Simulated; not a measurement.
# 1T-SnSSe bilayer (like faces together) in a perpendicular field

Aim: how the 1T-SnSSe bilayer (like faces together) screens a field along its normal, and what the field does to its bands. A positive field points along +c.

Calculated with an electronic-structure code; plane-wave DFT, PBE-D3(BJ), built-in PAW, in the first sound run; inputs show where later runs differ.

## (1) The structure

The cell holds 6 atoms: 2 Se, 2 Sn and 2 S. Its edges and angles: a = 3.785 Å, b = 3.785 Å, c = 45.196 Å, α = 90.0°, β = 90.0°, γ = 120.0°. Regions: layer 1: 1T-SnSSe, 3 atoms (1 Se, 1 Sn and 1 S); layer 2: 1T-SnSSe, 3 atoms (1 Se, 1 Sn and 1 S). Vacuum lies along c.

Coordinates:

```cif
data_structure
_symmetry_space_group_name_H-M 'P 1'
_symmetry_Int_Tables_number 1
_cell_length_a 3.7850
_cell_length_b 3.7850
_cell_length_c 45.1957
_cell_angle_alpha 90.000
_cell_angle_beta 90.000
_cell_angle_gamma 120.000
_cell_volume 560.74
loop_
_atom_site_label
_atom_site_type_symbol
_atom_site_fract_x
_atom_site_fract_y
_atom_site_fract_z
_atom_site_occupancy
Se1 Se 0.66667 0.33333 0.42150 1
Sn2 Sn 0.00000 0.00000 0.44702 1
S3 S 0.33333 0.66667 0.46681 1
Se4 Se 0.00000 0.00000 0.57850 1
Sn5 Sn 0.33333 0.66667 0.55298 1
S6 S 0.66667 0.33333 0.53319 1
```

## (2) Relaxation

The starting cell is a guess, so the in-plane lattice and the atoms are relaxed first, with the slab cut off from its images along the normal.

The input, input.yaml:

```yaml
crystal:
  lattice:
    - [3.785, 0.0, 0.0]
    - [-1.8925, 3.2779061533, 0.0]
    - [0.0, 0.0, 45.1957420403]
  atoms:
    - { symbol: Se, position: [0.6666666667, 0.3333333333, 0.4214998834] }
    - { symbol: Sn, position: [0.0, 0.0, 0.4470209564] }
    - { symbol: S, position: [0.3333333333, 0.6666666667, 0.4668110328] }
    - { symbol: Se, position: [0.0, 0.0, 0.5785001166] }
    - { symbol: Sn, position: [0.3333333333, 0.6666666667, 0.5529790436] }
    - { symbol: S, position: [0.6666666667, 0.3333333333, 0.5331889672] }
  periodic: [true, true, false]
kpoints:
  mp_grid: { grid: [12, 12, 1] }
hamiltonian:
  xc: pbe
  dispersion: d3bj
scf:
  occupations: { method: fermi_dirac, width: 0.05 }
  convergence: { dr2_threshold: 1.0e-09 }
relax:
  f_tol: 0.004
  max_steps: 90
  cell: {}
output:
  write_potential: true
  write_density: true
  volumetric_format: npy
```

On the command line:

```console
$ dft run input.yaml --threads 4 --pin off --max-ram 6144MiB --backend cpu --events-out ev --progress --plain --runs-dir out
```

Numbers of over 12 decimals in the logs are rounded to 6 here.

Output:

```text
Warning: relax.cell: scf.convergence.dr2_threshold = 1e-9 eV is looser than the 2.05293565833e-10 eV advised for a relaxation that steers and ends on the stress (1e-10 eV for each atom of the cell: 6, times the square of relax.cell.stress_2d_tol = 0.05 N/m over 17.1 Å (the atoms' height at the walk's start and 5 Å past either face), 2.925e-2 GPa, over a crystal's default 0.05). What an SCF threshold leaves in a stress goes as its square root, and in the free energy as the threshold itself, and one threshold admits the most on a small cell: [figures from the program's tests cut] Set scf.convergence.dr2_threshold to 2.05293565833e-10 eV or tighter. [rest of the remark cut]
Engine: dft, x86_64-unknown-linux-gnu
Pseudopotentials: kind: paw
Pseudopotential: Se, paw, valence charge 16, recommended cutoff 420 eV (normal), Se.paw
Pseudopotential: Sn, paw, valence charge 14, recommended cutoff 420 eV (normal), Sn.paw
Pseudopotential: S, paw, valence charge 6, recommended cutoff 420 eV (normal), S.paw
Functional definition: PBE
  parameter kappa = 0.804
  parameter beta = 0.066725
  exchange = pbe_x(kappa = kappa, mu = beta*pi^2/3)
  correlation = pbe_c(beta = beta)
Crystal: 6 atoms, lattice volume = 560.738 Å³
Basis set: ecut = 420 eV, 10987 PW (Γ), exchange–correlation on 54×54×640 points (8 copies of the dense FFT grid, shifted against one another)
Bands: 44, of which v1, the nominal top of the filled ones, is band 36 counted from 1 (35 counted from 0)
Symmetry: 6 space group operations
Space group: P3m1 (ITA 156), of the structure as read, at distance tolerance 8.2e-5 Å
k-points: 19 of 144 (time reversal used)
Non-local potential: Se, projectors of the file, l = 0: 2, l = 1: 2, l = 2: 3, l = 3: 1
Non-local potential: Sn, projectors of the file, l = 0: 2, l = 1: 2, l = 2: 2, l = 3: 2
Non-local potential: S, projectors of the file, l = 0: 2, l = 1: 2, l = 2: 2
PAW form: soft (Blöchl's): semilocal exchange-correlation on the pseudo side does not see the compensation charge
PAW one-centre angular grid: Se, 590 points (default); XC on 64 Gauss nodes
PAW one-centre angular grid: Sn, 590 points (default); XC on 64 Gauss nodes
PAW one-centre angular grid: S, 110 points (default); XC on 64 Gauss nodes
Initial density: superposition of atomic densities (neutral atoms: chi_scale 0, normalization atom), corrected by the library's trained network
Initial wavefunctions: pseudopotential atomic-orbital guess
Functional: x = pbe(κ = 0.804, μ = 0.219515), c = pbe(β = 0.066725)
SCF iter   1: F=—  HF=-24789.266421 eV  |F-HF|=—  |Δ(HF+E_count)|=         —  Δρ=2.29e-3  dr2=4.81e-2  ethr=1.77e-3  ⟨swp⟩=16.9  Hψ=5948  notcnv=0  defer=18
preconditioner: auto → Resta (q_TF=auto, 1.938 Å⁻¹)  ε∞=1.5  [insulator: Δε(μ)=1.128 eV  Ē_g=16.736 eV  σ=0.050 eV  W_gap=1.00  n_scr=56 (ndim 8)  ℏωp=11.3 eV  f_vac=0.760  D(μ)=0.00/eV (n_scr^D=0)  ε∞_Penn≈1.5  vacuum switching on, ρ_ref=2.0e-2 e/Å³]
SCF iter   2: F=—  HF=-24789.251184 eV  |F-HF|=—  |Δ(HF+E_count)|=   1.52e-2  Δρ=6.81e-4  dr2=6.01e-3  ethr=6.68e-5  ⟨swp⟩=3.8  Hψ=2008  notcnv=0  defer=58
SCF iter   3: F=—  HF=-24789.251730 eV  |F-HF|=—  |Δ(HF+E_count)|=   5.45e-4  Δρ=4.76e-4  dr2=8.66e-3  ethr=8.35e-6  ⟨swp⟩=3.9  Hψ=2004  notcnv=0  defer=58
SCF iter   4: F=—  HF=-24789.250559 eV  |F-HF|=—  |Δ(HF+E_count)|=   1.17e-3  Δρ=2.24e-4  dr2=2.72e-4  ethr=8.35e-6  ⟨swp⟩=2.7  Hψ=1099  notcnv=0  defer=58
SCF iter   5: F=—  HF=-24789.250734 eV  |F-HF|=—  |Δ(HF+E_count)|=   1.75e-4  Δρ=7.73e-5  dr2=1.11e-4  ethr=3.78e-7  ⟨swp⟩=3.2  Hψ=1621  notcnv=0  defer=58
SCF iter   6: F=—  HF=-24789.250726 eV  |F-HF|=—  |Δ(HF+E_count)|=   7.87e-6  Δρ=4.08e-5  dr2=2.22e-5  ethr=1.54e-7  ⟨swp⟩=3.0  Hψ=1239  notcnv=0  defer=58
SCF iter   7: F=—  HF=-24789.250599 eV  |F-HF|=—  |Δ(HF+E_count)|=   1.27e-4  Δρ=1.75e-5  dr2=1.49e-6  ethr=3.08e-8  ⟨swp⟩=2.9  Hψ=1364  notcnv=0  defer=58
SCF iter   8: F=—  HF=-24789.250652 eV  |F-HF|=—  |Δ(HF+E_count)|=   5.35e-5  Δρ=5.30e-6  dr2=1.78e-7  ethr=2.07e-9  ⟨swp⟩=3.3  Hψ=1732  notcnv=0  defer=58
SCF iter   9: F=—  HF=-24789.250652 eV  |F-HF|=—  |Δ(HF+E_count)|=   1.27e-7  Δρ=1.53e-6  dr2=1.86e-8  ethr=2.47e-10  ⟨swp⟩=3.2  Hψ=1468  notcnv=0  defer=58
SCF iter  10: F=—  HF=-24789.250652 eV  |F-HF|=—  |Δ(HF+E_count)|=   1.05e-8  Δρ=4.97e-7  dr2=1.47e-9  ethr=2.58e-11  ⟨swp⟩=3.4  Hψ=1723  notcnv=0  defer=58
SCF iter  11: F=-24789.250652 eV  HF=-24789.250652 eV  |F-HF|=3.60e-10  |Δ(HF+E_count)|=   4.72e-9  Δρ=1.35e-7  dr2=1.52e-10  ethr=1.39e-12  ⟨swp⟩=12.4  Hψ=6314  notcnv=0
SCF 1 converged in 11 iterations: F = -24789.250652 eV  dr2 = 1.52e-10
  greatest PAW one-centre occupation: 1.000 electrons in one spin orbital (limit 2), on the Se atom at site 0 (counted from 0), in its partial waves of l = 2
relax step   1: F+E_penalty+E_count = -24789.25065249 eV  Δ(F+E_penalty+E_count) = +0.000e0 eV  max|allowed force component| = 5.142e0 eV/Å  Δτ_max = 0.0000 Å  P = +36.397 N/m  Ω = 560.738 Å³  fix = [c, alpha, beta]  reactions: c +0.000 N/m  (11 SCF iters, accepted)
Crystal: 6 atoms, lattice volume = 576.472 Å³
Basis set: ecut = 420 eV, 11215 PW (Γ), exchange–correlation on 54×54×640 points (8 copies of the dense FFT grid, shifted against one another)
Initial density: handed on by an earlier stage of this run
Initial wavefunctions: those handed on with the density
iter 1 solved again at ethr=3.42e-4 eV; its pass at ethr=3.10e-3 eV (dr2=2.46e-1 eV) is discarded
SCF iter   1: F=—  HF=-24792.735093 eV  |F-HF|=—  |Δ(HF+E_count)|=         —  Δρ=5.45e-3  dr2=2.42e-1  ethr=3.42e-4  ⟨swp⟩=4.1  Hψ=5710  notcnv=0  defer=1
preconditioner: auto → Resta (q_TF=auto, 1.929 Å⁻¹)  ε∞=1.5  [insulator: Δε(μ)=0.988 eV  Ē_g=16.221 eV  σ=0.050 eV  W_gap=1.00  n_scr=56 (ndim 8)  ℏωp=11.2 eV  f_vac=0.753  D(μ)=0.00/eV (n_scr^D=0)  ε∞_Penn≈1.5  vacuum switching on, ρ_ref=1.9e-2 e/Å³]
SCF iter   2: F=—  HF=-24792.693816 eV  |F-HF|=—  |Δ(HF+E_count)|=   4.13e-2  Δρ=2.85e-3  dr2=1.10e-1  ethr=3.37e-4  ⟨swp⟩=5.5  Hψ=1752  notcnv=0
SCF iter   3: F=—  HF=-24792.687686 eV  |F-HF|=—  |Δ(HF+E_count)|=   6.13e-3  Δρ=1.83e-3  dr2=7.37e-2  ethr=1.53e-4  ⟨swp⟩=4.8  Hψ=1783  notcnv=0  defer=10
SCF iter   4: F=—  HF=-24792.678290 eV  |F-HF|=—  |Δ(HF+E_count)|=   9.40e-3  Δρ=9.26e-4  dr2=5.32e-3  ethr=1.02e-4  ⟨swp⟩=2.8  Hψ=1190  notcnv=0  defer=38
SCF iter   5: F=—  HF=-24792.678700 eV  |F-HF|=—  |Δ(HF+E_count)|=   4.10e-4  Δρ=2.39e-4  dr2=3.76e-4  ethr=7.40e-6  ⟨swp⟩=3.4  Hψ=1572  notcnv=0  defer=38
SCF iter   6: F=—  HF=-24792.678793 eV  |F-HF|=—  |Δ(HF+E_count)|=   9.26e-5  Δρ=1.15e-4  dr2=7.09e-4  ethr=5.22e-7  ⟨swp⟩=3.1  Hψ=1504  notcnv=0  defer=38
[...]
[... from here on, the SCF cycles and remarks between the steps are left out ...]
relax step   4: F+E_penalty+E_count = -24794.33586951 eV  Δ(F+E_penalty+E_count) = -2.799e-1 eV  max|allowed force component| = 2.329e-1 eV/Å  Δτ_max = 0.1943 Å  P = -0.234 N/m  Ω = 565.092 Å³  energy of the carried Pulay correction = -5.059e-4 eV  fix = [c, alpha, beta]  reactions: c -0.000 N/m  (12 SCF iters, accepted)
relax step   5: F+E_penalty+E_count = -24794.42994330 eV  Δ(F+E_penalty+E_count) = -9.407e-2 eV  max|allowed force component| = 8.093e-2 eV/Å  Δτ_max = 0.1935 Å  P = -0.892 N/m  Ω = 560.107 Å³  energy of the carried Pulay correction = +7.360e-5 eV  fix = [c, alpha, beta]  reactions: c -0.000 N/m  (13 SCF iters, accepted)
relax step   6: F+E_penalty+E_count = -24794.44888384 eV  Δ(F+E_penalty+E_count) = -1.894e-2 eV  max|allowed force component| = 8.137e-2 eV/Å  Δτ_max = 0.1033 Å  P = -0.388 N/m  Ω = 552.729 Å³  energy of the carried Pulay correction = +9.410e-4 eV  fix = [c, alpha, beta]  reactions: c -0.000 N/m  (13 SCF iters, accepted)
relax step   7: F+E_penalty+E_count = -24794.45227286 eV  Δ(F+E_penalty+E_count) = -3.389e-3 eV  max|allowed force component| = 9.067e-2 eV/Å  Δτ_max = 0.0666 Å  P = +0.193 N/m  Ω = 550.255 Å³  energy of the carried Pulay correction = +1.234e-3 eV  fix = [c, alpha, beta]  reactions: c +0.000 N/m  (10 SCF iters, accepted)
relax step   8: F+E_penalty+E_count = -24794.45307061 eV  Δ(F+E_penalty+E_count) = -7.978e-4 eV  max|allowed force component| = 2.455e-3 eV/Å  Δτ_max = 0.0054 Å  P = -0.011 N/m  Ω = 550.514 Å³  energy of the carried Pulay correction = +1.204e-3 eV  fix = [c, alpha, beta]  reactions: c -0.000 N/m  (9 SCF iters, accepted)
relax step   9: F+E_penalty+E_count = -24794.45245631 eV  Δ(F+E_penalty+E_count) = +6.143e-4 eV  max|allowed force component| = 2.641e-3 eV/Å  Δτ_max = 0.0000 Å  P = -0.053 N/m  Ω = 550.514 Å³  fix = [c, alpha, beta]  reactions: c -0.000 N/m  stress off target by 5.34e-2 N/m on what of the cell is left free  SCF on the basis re-selected at this cell (its energy is not comparable with the rows above)  (5 SCF iters)
relax step  10: F+E_penalty+E_count = -24794.45249064 eV  Δ(F+E_penalty+E_count) = -3.433e-5 eV  max|allowed force component| = 4.171e-4 eV/Å  Δτ_max = 0.0012 Å  P = -0.007 N/m  Ω = 550.204 Å³  energy of the carried Pulay correction = +1.959e-5 eV  fix = [c, alpha, beta]  reactions: c -0.000 N/m  (8 SCF iters, accepted)
iter 1 solved again at ethr=6.75e-7 eV; its pass at ethr=3.10e-3 eV (dr2=4.86e-4 eV) is discarded
SCF iter   1: F=—  HF=-24794.452392 eV  |F-HF|=—  |Δ(HF+E_count)|=         —  Δρ=1.25e-6  dr2=1.10e-8  ethr=6.75e-7  ⟨swp⟩=5.5  Hψ=8376  notcnv=0
eigensolver tolerance schedule: the retry pair's looser diagonalisation over-reported the residual by 44330.28 of it (diagonalisation noise at an unbounded share of the residual, at the tolerance the schedule requests for it); recorded, not acted on — ethr = c·dr2/N_el stays at c = 1.0e-1
SCF iter   2: F=—  HF=-24794.452471 eV  |F-HF|=—  |Δ(HF+E_count)|=   7.92e-5  Δρ=9.88e-7  dr2=1.48e-8  ethr=1.52e-11  ⟨swp⟩=6.3  Hψ=3310  notcnv=0
SCF iter   3: F=—  HF=-24794.452471 eV  |F-HF|=—  |Δ(HF+E_count)|=   3.53e-9  Δρ=5.50e-7  dr2=3.10e-9  ethr=1.52e-11  ⟨swp⟩=2.3  Hψ=1077  notcnv=0
SCF iter   4: F=—  HF=-24794.452471 eV  |F-HF|=—  |Δ(HF+E_count)|=  1.35e-10  Δρ=4.43e-7  dr2=1.69e-9  ethr=4.30e-12  ⟨swp⟩=2.6  Hψ=1237  notcnv=0
SCF iter   5: F=-24794.452471 eV  HF=-24794.452471 eV  |F-HF|=3.97e-10  |Δ(HF+E_count)|=  3.67e-10  Δρ=2.84e-7  dr2=4.70e-10  ethr=1.39e-12  ⟨swp⟩=14.7  Hψ=6119  notcnv=0
SCF 11 converged in 5 iterations: F = -24794.452471 eV  dr2 = 4.70e-10
relax step  11: F+E_penalty+E_count = -24794.45247132 eV  Δ(F+E_penalty+E_count) = +1.932e-5 eV  max|allowed force component| = 4.188e-4 eV/Å  Δτ_max = 0.0000 Å  P = -0.007 N/m  Ω = 550.204 Å³  fix = [c, alpha, beta]  reactions: c -0.000 N/m  stress off target by 7.41e-3 N/m on what of the cell is left free  SCF on the basis re-selected at this cell (its energy is not comparable with the rows above)  (5 SCF iters)
basis re-selected at this cell: Δ(F+E_penalty+E_count) = +1.932e-5 eV, ΔP = +0.000 N/m vs the last step (what re-selecting the basis moved, of the pressure what is left beyond the Pulay correction that the steps carried, after the strain that the cell walked since its last selection, with what the two solves' SCF thresholds leave and, on support functions, any second-order correction that the steps lacked; it is no m [...]
WARN: The output density's exchange-correlation potential varies sharply where the density is thin. Do not read a vacuum level from v_tot or v_xc, or from such a field of the output density. On a cell that repeats whose density bears no net charge and no dipole along the vacuum's axis use v_es (v_loc + v_h of the components); under efield.dipole_correction with no amplitude use v_es + v_field, which holds any externa [...]
SCF converged after 5 iterations
Free energy (F): -24794.452471 eV
Harris-Foulkes:  -24794.452471 eV  (|F-HF|=3.97e-10)
Internal energy: -24794.452448 eV  (E = F + TS)
E sigma→0 (E₀):  -24794.452460 eV
Entropy (-TS):   -0.000023 eV (-0.004 meV/atom)
Fermi energy:    -5.530133 eV
--- Per-component energies (eV) ---
  E_band       = -1948.347937
  E_kinetic    = 824.249155
  E_local      = -286382.754924  (includes V_loc(G=0)·N_el)
  E_nonlocal   = -1195.651338
  E_hartree    = 142832.227918
  E_xc         = -1163.978306
  E_vxc        = -559.282340  (∫ρ·V_xc dr)
  E_paw        = -13306.680847  (= ΣΔE_a)
  E_vpaw       = -299.359974  (= ΣTr[D̂ρ^β])
  E_aug_tail   = -0.001201  (compensation charges beyond the density's cutoff)
  E_ewald      = 133599.873661
  E_disp       = -1.736566  (pairwise vdW)
  E_smearing   = -0.000023  (= −TS)
  E_closure    = -0.000000  (closes the sum)
  Σ components = -24794.452471   (vs F -24794.452471, Δ=0.00e0)
--- Forces (eV/Å), atoms counted from 1 ---
  atom   1  Se     0.00000000    -0.00000000    -0.00009413
  atom   2  Sn     0.00000000    -0.00000000     0.00041891
  atom   3  S      0.00000000     0.00000000    -0.00041168
  atom   4  Se     0.00000000    -0.00000000     0.00006459
  atom   5  Sn     0.00000000     0.00000000    -0.00030083
  atom   6  S      0.00000000     0.00000000     0.00032378
  max |Σ_I F_I| component: 6.49e-7 eV/Å
--- 2D stress c σ (N/m, compression-positive) ---
       -0.007408       0.000000      -0.000000
        0.000000      -0.007408       0.000000
       -0.000000       0.000000      -0.000000
  P = ½ c Tr σ = -0.0074 N/m
--- Band table (eV; the first three rows and the last of 19) ---
  k-point 0: bands = [... 32 lower, -6.0211, -6.0211, -5.9757, -5.9757, -4.4756, -3.7890, -2.7559, -2.6373, ... 4 higher]
  k-point 1: bands = [... 32 lower, -6.4489, -6.3893, -6.0401, -5.9876, -4.0656, -3.6393, -2.3220, -2.2125, ... 4 higher]
  k-point 2: bands = [... 32 lower, -7.1945, -6.4778, -6.1259, -6.0424, -3.7263, -3.6197, -1.9820, -1.7988, ... 4 higher]
  k-point 18: bands = [... 32 lower, -7.2871, -7.0725, -6.9247, -6.6555, -4.0137, -3.9787, -0.8681, -0.5991, ... 4 higher]
  the weakly bound empty levels are not read free of the cell's end (no_gap_told)
--- Relaxed structure (9 steps of the walk, 9 accepted, 2 SCFs on fresh bases) ---
  F+E_penalty+E_count = -24794.45247132 eV   max|allowed force component| = 4.188e-4 eV/Å   (the final SCF, on the basis selected at the relaxed cell)
  cell:  # Å, volume = 550.2037 Å³
    - [3.749278, 0, 0]
    - [-1.874639, 3.246970, 0]
    - [0, 0, 45.1957420403]
  atoms:
    - { symbol: Se, position: [0.666667, 0.333333, 0.400924] }
    - { symbol: Sn, position: [-1.57232677119803e-17, 0, 0.436750] }
    - { symbol: S, position: [0.333333, 0.666667, 0.469028] }
    - { symbol: Se, position: [3.146983281840072e-17, 0, 0.599058] }
    - { symbol: Sn, position: [0.333333, 0.666667, 0.563272] }
    - { symbol: S, position: [0.666667, 0.333333, 0.530968] }
```

It took 81 s on 4 threads of Intel Xeon Platinum 8559C (Emerald Rapids), shared host; peak memory 1.3 GiB; 5.2 min of CPU time.

Relaxation path:

```tsv
step	energy less that of the first step (eV)	largest force component (eV/Å)	volume (Å³)
1	0.0000	5.1417	560.74
2	-3.4280	2.9817	576.47
3	-4.8053	0.9273	572.32
4	-5.0852	0.2329	565.09
5	-5.1793	0.0809	560.11
6	-5.1982	0.0814	552.73
7	-5.2016	0.0907	550.26
8	-5.2024	0.0025	550.51
9*	-5.2018	0.0026	550.51
10	-5.2018	0.0004	550.20
11*	-5.2018	0.0004	550.20
```

Relaxation steps marked * repeat the geometry before them on a plane-wave basis chosen anew for their cell, so energy and pressure can jump there.

Forces are held to the 6 operations that the run works with; a distortion that breaks them can't arise in this run.

```tsv
cell as run	before	after	change
a (Å)	3.785	3.749	-0.9 %
b (Å)	3.785	3.749	-0.9 %
```

The atoms that moved most (Å, along periodic axes as changes of fractional coordinates times the final cell, across vacuum about the mean position):

```tsv
atom	dx	dy	dz	length
Se1	0.000	0.000	-0.930	0.930
Se4	0.000	0.000	0.929	0.929
Sn5	0.000	0.000	0.465	0.465
Sn2	0.000	0.000	-0.464	0.464
S6	0.000	0.000	-0.100	0.100
S3	0.000	0.000	0.100	0.100
```

Final coordinates:

```xyz
6
Lattice="3.7493 0.0000 0.0000 -1.8746 3.2470 0.0000 0.0000 0.0000 45.1957" Properties=species:S:1:pos:R:3
Se    1.8746    1.0823   18.1201
Sn    0.0000    0.0000   19.7392
S     0.0000    2.1646   21.1981
Se    0.0000    0.0000   27.0749
Sn    0.0000    2.1646   25.4575
S     1.8746    1.0823   23.9975
```

The lattice constant a goes from 3.785 to 3.749 Å.

(Part 1 of 3 ends here.)

[Logs are printed without paths, hosts, clocks, repeated set-up lines and the standing remarks that a program may print on its own settings, such as how far it seeks lower states.]

[Hosts, paths, dates, database ids (printed as entryN), source tags and the programs' standing remarks are cut or masked in the printed files.]

[Maps of the electrostatic potential energy from the program leave out the sawtooth potential of an applied field or a dipole correction, so their vacuum need not be flat; planar profiles and work functions include it.]
